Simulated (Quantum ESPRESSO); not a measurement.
**KMgI3 (invented, perovskite type): band edges, effective masses and transport**

How do electrons and holes move in KMgI3 (invented, perovskite type)? Find the band edges, their curvature and the transport coefficients against doping.

Main program and level: Quantum ESPRESSO 7.5; DFT PBE, scalar-relativistic, plane waves, GBRV ultrasoft pseudopotentials.

### Step 1. The structure

It takes space group Pm-3m (No. 221, cubic). Conventional cell: a = 5.840 Å, b = 5.840 Å, c = 5.840 Å, α = 90.00°, β = 90.00°, γ = 90.00°. K has 12 I at 4.13 Å nearest. Mg has 6 I at 2.92 Å nearest. I has 2 Mg at 2.92 Å and 4 K at 4.13 Å nearest. Farther neighbours and most contacts between anions are not listed.

### Step 2. A first look on a coarse mesh

A coarse mesh with broad smearing shows cheaply whether there is a gap and how far the cell is from rest. The later settings follow from it.

Contents of probe.in:

```
&CONTROL
  calculation = 'scf'
  prefix      = 'x'
  outdir      = './tmp'
  pseudo_dir  = './pseudo'
  tprnfor     = .true.
  tstress     = .true.
  verbosity   = 'high'
/
&SYSTEM
  ibrav       = 0
  nat         = 5
  ntyp        = 3
  ecutwfc     = 45.0
  ecutrho     = 270.0
  occupations = 'smearing'
  smearing    = 'gaussian'
  degauss     = 0.01
/
&ELECTRONS
  conv_thr         = 1.0d-07
  mixing_beta      = 0.7
  electron_maxstep = 100
/
ATOMIC_SPECIES
 K      39.0983  K.upf
 Mg     24.3050  Mg.upf
 I     126.9045  I.upf
CELL_PARAMETERS angstrom
     5.840000000    0.000000000    0.000000000
     0.000000000    5.840000000    0.000000000
     0.000000000    0.000000000    5.840000000
ATOMIC_POSITIONS crystal
 K      0.000000000   0.000000000   0.000000000
 Mg     0.500000000   0.500000000   0.500000000
 I      0.500000000   0.500000000   0.000000000
 I      0.500000000   0.000000000   0.500000000
 I      0.000000000   0.500000000   0.500000000
K_POINTS automatic
 4 4 4 0 0 0
```

On the command line:

```console
$ OMP_NUM_THREADS=1 mpirun -n 4 pw.x -nk 4 -in probe.in > probe.out
```

What it wrote:

```text
Program PWSCF v.7.5

     This program is part of the open-source Quantum ESPRESSO suite
     for quantum simulation of materials; please cite
         "P. Giannozzi et al., J. Phys.:Condens. Matter 21 395502 (2009);
         "P. Giannozzi et al., J. Phys.:Condens. Matter 29 465901 (2017);
         "P. Giannozzi et al., J. Chem. Phys. 152 154105 (2020);
     in publications or presentations arising from this work. More details at

     Message from routine setup:
     using ibrav=0 with symmetry is DISCOURAGED, use correct ibrav instead

     G-vector sticks info
     --------------------
     sticks:   dense  smooth     PW     G-vecs:    dense   smooth      PW
     Sum        2609    1749    497               100401    54891    8385

     Using Slab Decomposition

     bravais-lattice index     =            0
     lattice parameter (alat)  =      11.0360  a.u.
     unit-cell volume          =    1344.1110 (a.u.)^3
     number of atoms/cell      =            5
     number of atomic types    =            3
     number of electrons       =        40.00
     number of Kohn-Sham states=           24
     kinetic-energy cutoff     =      45.0000  Ry
     charge density cutoff     =     270.0000  Ry
     scf convergence threshold =      1.0E-07
     mixing beta               =       0.7000
     number of iterations used =            8  plain     mixing
     Exchange-correlation= SLA  PW   PBE  PBE
                           (   1   4   3   4   0   0   0)

     celldm(1)=  11.036001  celldm(2)=   0.000000  celldm(3)=   0.000000
     celldm(4)=   0.000000  celldm(5)=   0.000000  celldm(6)=   0.000000

     crystal axes: (cart. coord. in units of alat)
               a(1) = (   1.000000   0.000000   0.000000 )
               a(2) = (   0.000000   1.000000   0.000000 )
               a(3) = (   0.000000   0.000000   1.000000 )

     reciprocal axes: (cart. coord. in units 2 pi/alat)
               b(1) = (  1.000000  0.000000  0.000000 )
               b(2) = (  0.000000  1.000000  0.000000 )
               b(3) = (  0.000000  0.000000  1.000000 )

     PseudoPot. # 1 for K  read from file:
     ./pseudo/K.upf
     Pseudo is Ultrasoft + core correction, Zval =  9.0
     Using radial grid of  841 points,  6 beta functions with:
                l(1) =   0
                l(2) =   0
                l(3) =   1
                l(4) =   1
                l(5) =   2
                l(6) =   2
     Q(r) pseudized with  6 coefficients,  rinner =    1.500   1.500   1.500
                                                       1.500   1.500

     PseudoPot. # 2 for Mg read from file:
     ./pseudo/Mg.upf
     Pseudo is Ultrasoft, Zval = 10.0
     Using radial grid of  821 points,  7 beta functions with:
                l(1) =   0
                l(2) =   0
                l(3) =   0
                l(4) =   1
                l(5) =   1
                l(6) =   2
                l(7) =   2
     Q(r) pseudized with  8 coefficients,  rinner =    1.200   1.200   1.200
                                                       1.200   1.200

     PseudoPot. # 3 for I  read from file:
     ./pseudo/I.upf
     Pseudo is Ultrasoft + core correction, Zval =  7.0
     Using radial grid of  893 points,  6 beta functions with:
                l(1) =   0
                l(2) =   0
                l(3) =   1
                l(4) =   1
                l(5) =   2
                l(6) =   2
     Q(r) pseudized with  8 coefficients,  rinner =    1.500   1.500   1.500
                                                       1.500   1.500

     atomic species   valence    mass     pseudopotential
     K                 9.00    39.09830     K ( 1.00)
     Mg               10.00    24.30500     Mg( 1.00)
     I                 7.00   126.90450     I ( 1.00)

     48 Sym. Ops., with inversion, found

                                    s                        frac. trans.

      isym =  1     identity

 cryst.   s( 1) = (     1          0          0      )
                  (     0          1          0      )
                  (     0          0          1      )

 cart.    s( 1) = (  1.0000000  0.0000000  0.0000000 )
                  (  0.0000000  1.0000000  0.0000000 )
                  (  0.0000000  0.0000000  1.0000000 )

      isym =  2     180 deg rotation - cart. axis [0,0,1]

 cryst.   s( 2) = (    -1          0          0      )
                  (     0         -1          0      )
                  (     0          0          1      )

 cart.    s( 2) = ( -1.0000000  0.0000000  0.0000000 )
                  (  0.0000000 -1.0000000  0.0000000 )
                  (  0.0000000  0.0000000  1.0000000 )

      isym =  3     180 deg rotation - cart. axis [0,1,0]

 cryst.   s( 3) = (    -1          0          0      )
                  (     0          1          0      )
                  (     0          0         -1      )

 cart.    s( 3) = ( -1.0000000  0.0000000  0.0000000 )
                  (  0.0000000  1.0000000  0.0000000 )
                  (  0.0000000  0.0000000 -1.0000000 )

      isym =  4     180 deg rotation - cart. axis [1,0,0]

 cryst.   s( 4) = (     1          0          0      )
                  (     0         -1          0      )
                  (     0          0         -1      )

 cart.    s( 4) = (  1.0000000  0.0000000  0.0000000 )
                  (  0.0000000 -1.0000000  0.0000000 )
                  (  0.0000000  0.0000000 -1.0000000 )

      isym =  5     180 deg rotation - cart. axis [1,1,0]

 cryst.   s( 5) = (     0          1          0      )
[...]
cart.    s( 5) = (  0.0000000  1.0000000  0.0000000 )
[...]
isym =  6     180 deg rotation - cart. axis [1,-1,0]

 cryst.   s( 6) = (     0         -1          0      )
[...]
cart.    s( 6) = (  0.0000000 -1.0000000  0.0000000 )
[...]
isym =  7      90 deg rotation - cart. axis [0,0,-1]

 cryst.   s( 7) = (     0         -1          0      )
[...]
cart.    s( 7) = (  0.0000000  1.0000000  0.0000000 )
[...]
isym =  8      90 deg rotation - cart. axis [0,0,1]

 cryst.   s( 8) = (     0          1          0      )
[...]
cart.    s( 8) = (  0.0000000 -1.0000000  0.0000000 )
[...]
isym =  9     180 deg rotation - cart. axis [1,0,1]

 cryst.   s( 9) = (     0          0          1      )
[...]
cart.    s( 9) = (  0.0000000  0.0000000  1.0000000 )
[...]
isym = 10     180 deg rotation - cart. axis [-1,0,1]

[...]
-73.3643 -40.1252 -40.1252 -40.1252 -27.2176 -10.6786 -10.6722 -10.6722
    -9.2019  -8.6102  -8.5037  -0.3423  -0.3139  -0.3139   1.4481   1.6074
     1.6074   1.6703   2.0179   2.0179   4.7350   6.6564   7.9218   7.9690

     occupation numbers
     1.0000   1.0000   1.0000   1.0000   1.0000   1.0000   1.0000   1.0000
     1.0000   1.0000   1.0000   1.0000   1.0000   1.0000   1.0000   1.0000
     1.0000   1.0000   1.0000   1.0000   0.0000   0.0000   0.0000   0.0000

          k = 0.0000 0.0000-0.5000 (  6848 PWs)   bands (ev):

   -73.3643 -40.1252 -40.1252 -40.1252 -27.2176 -10.6847 -10.6719 -10.6719
    -9.0450  -8.7736  -8.5005  -0.1856  -0.1755  -0.1755   0.8926   1.3501
     1.3501   1.5579   1.9767   1.9767   5.9895   7.4417   7.6964   8.3958

     occupation numbers
     1.0000   1.0000   1.0000   1.0000   1.0000   1.0000   1.0000   1.0000
[...]
k = 0.0000 0.2500 0.2500 (  6849 PWs)   bands (ev):

[...]
occupation numbers
[...]
k = 0.0000 0.2500-0.5000 (  6856 PWs)   bands (ev):

[...]
occupation numbers
[...]
k = 0.0000-0.5000-0.5000 (  6872 PWs)   bands (ev):

[...]
occupation numbers
[...]
k = 0.2500 0.2500 0.2500 (  6881 PWs)   bands (ev):

[...]
occupation numbers
[...]
k = 0.2500 0.2500-0.5000 (  6834 PWs)   bands (ev):

[...]
occupation numbers
[...]
k = 0.2500-0.5000-0.5000 (  6860 PWs)   bands (ev):

[...]
occupation numbers
[...]
1.0000   1.0000   1.0000   1.0000   1.0000   1.0000   1.0000   1.0000
     1.0000   1.0000   1.0000   1.0000   0.0000   0.0000   0.0000   0.0000

          k =-0.5000-0.5000-0.5000 (  6872 PWs)   bands (ev):

   -73.3643 -40.1252 -40.1252 -40.1252 -27.2175 -10.6752 -10.6752 -10.6752
    -8.7532  -8.7532  -8.7532  -2.1464   0.3154   0.3154   0.3154   1.6280
     1.6280   2.6154   2.6154   2.6154   6.3990   6.9871   6.9871   6.9871

     occupation numbers
     1.0000   1.0000   1.0000   1.0000   1.0000   1.0000   1.0000   1.0000
     1.0000   1.0000   1.0000   1.0000   1.0000   1.0000   1.0000   1.0000
     1.0000   1.0000   1.0000   1.0000   0.0000   0.0000   0.0000   0.0000

     the Fermi energy is     3.2267 ev

!    total energy              =    -379.68592605 Ry
     estimated scf accuracy    <       0.00000002 Ry
     smearing contrib. (-TS)   =      -0.00000000 Ry
     internal energy E=F+TS    =    -379.68592605 Ry

     The total energy is F=E-TS. E is the sum of the following terms:
     one-electron contribution =    -158.83862194 Ry
     hartree contribution      =      86.95165297 Ry
     xc contribution           =    -171.27050405 Ry
     ewald contribution        =    -136.52845303 Ry

     convergence has been achieved in   7 iterations

     Forces acting on atoms (cartesian axes, Ry/au):

     atom    1 type  1   force =     0.00000000    0.00000000    0.00000000
     atom    2 type  2   force =     0.00000000    0.00000000    0.00000000
     atom    3 type  3   force =     0.00000000    0.00000000    0.00000000
     atom    4 type  3   force =     0.00000000    0.00000000    0.00000000
     atom    5 type  3   force =     0.00000000    0.00000000    0.00000000
     The non-local contrib.  to forces
     atom    1 type  1   force =     0.00000000    0.00000000    0.00000000
     atom    2 type  2   force =     0.00000000    0.00000000    0.00000000
     atom    3 type  3   force =     0.00000000    0.00000000    0.00000000
     atom    4 type  3   force =     0.00000000    0.00000000    0.00000000
     atom    5 type  3   force =     0.00000000    0.00000000    0.00000000
     The ionic contribution  to forces
     atom    1 type  1   force =    -0.00000000   -0.00000000   -0.00000000
     atom    2 type  2   force =     0.00000000    0.00000000    0.00000000
     atom    3 type  3   force =     0.00000000    0.00000000   -0.00000000
     atom    4 type  3   force =     0.00000000   -0.00000000    0.00000000
     atom    5 type  3   force =    -0.00000000    0.00000000    0.00000000
     The local contribution  to forces
     atom    1 type  1   force =     0.00000000    0.00000000    0.00000000
[...]
The core correction contribution to forces
[...]
The Hubbard contrib.    to forces
[...]
atom    3 type  3   force =     0.00000000    0.00000000    0.00000000
     atom    4 type  3   force =     0.00000000    0.00000000    0.00000000
     atom    5 type  3   force =     0.00000000    0.00000000    0.00000000
     The SCF correction term to forces
     atom    1 type  1   force =     0.00000000    0.00000000    0.00000000
     atom    2 type  2   force =    -0.00000000    0.00000000   -0.00000000
     atom    3 type  3   force =    -0.00000000    0.00000000    0.00000000
     atom    4 type  3   force =    -0.00000000    0.00000000    0.00000000
     atom    5 type  3   force =     0.00000000    0.00000000    0.00000000

     Total force =     0.000000     Total SCF correction =     0.000000

     Computing stress (Cartesian axis) and pressure

          total   stress  (Ry/bohr**3)                   (kbar)     P=        0.85
   0.00000576   0.00000000   0.00000000            0.85        0.00        0.00
   0.00000000   0.00000576   0.00000000            0.00        0.85        0.00
   0.00000000   0.00000000   0.00000576            0.00        0.00        0.85

     kinetic stress (kbar)   3917.25      0.00      0.00
                                0.00   3917.25      0.00
                                0.00      0.00   3917.25

     local   stress (kbar)  -4253.45      0.00     -0.00
                                0.00  -4253.45     -0.00
                               -0.00     -0.00  -4253.45

     nonloc. stress (kbar)   3900.95      0.00      0.00
                                0.00   3900.95      0.00
                                0.00      0.00   3900.95

     hartree stress (kbar)   3172.12     -0.00     -0.00
                               -0.00   3172.12      0.00
                               -0.00      0.00   3172.12

     exc-cor stress (kbar)  12524.04      0.00     -0.00
                                0.00  12524.04      0.00
                               -0.00      0.00  12524.04

     corecor stress (kbar) -14279.32     -0.00      0.00
                               -0.00 -14279.32      0.00
                                0.00      0.00 -14279.32

     ewald   stress (kbar)  -4980.75     -0.00      0.00
                               -0.00  -4980.75      0.00
                                0.00      0.00  -4980.75

     hubbard stress (kbar)      0.00      0.00      0.00
                                0.00      0.00      0.00
                                0.00      0.00      0.00

     DFT-D   stress (kbar)      0.00      0.00      0.00
[...]
XDM     stress (kbar)      0.00      0.00      0.00
[...]
dft-nl  stress (kbar)      0.00      0.00      0.00
                                0.00      0.00      0.00
                                0.00      0.00      0.00

     TS-vdW  stress (kbar)      0.00      0.00      0.00
                                0.00      0.00      0.00
                                0.00      0.00      0.00

     MDB     stress (kbar)      0.00      0.00      0.00
                                0.00      0.00      0.00
                                0.00      0.00      0.00

     3D-RISM stress (kbar)      0.00      0.00      0.00
                                0.00      0.00      0.00
                                0.00      0.00      0.00

     Writing all to output data dir ./tmp/x.save/ :
     XML data file, charge density, pseudopotentials, collected wavefunctions

   JOB DONE.
```

Run time: 16 s. Hardware: 4 MPI ranks of Arm Neoverse V2, shared host; peak memory 0.2 GiB; 62 s of CPU time.

This step gave:

* free energy: -5165.8902 eV
* energy per atom: -1033.1780 eV
* volume per atom: 39.84 Å³
* pressure: 0.085 GPa
* gap on the ground-state mesh: 1.194 eV

The cell starts near rest (0.1 GPa), and the mesh shows a gap of 1.19 eV.

[end of part 1 of 6]

[Launcher and loader lines and one remark on files are left out of these logs.]

[Logs are printed without paths, hosts, clocks, repeated set-up lines and the standing remarks that a program may print on its own settings, such as how far it seeks lower states.]

[Hosts, paths, dates, database ids (printed as entryN), source tags and the programs' standing remarks are cut or masked in the printed files.]
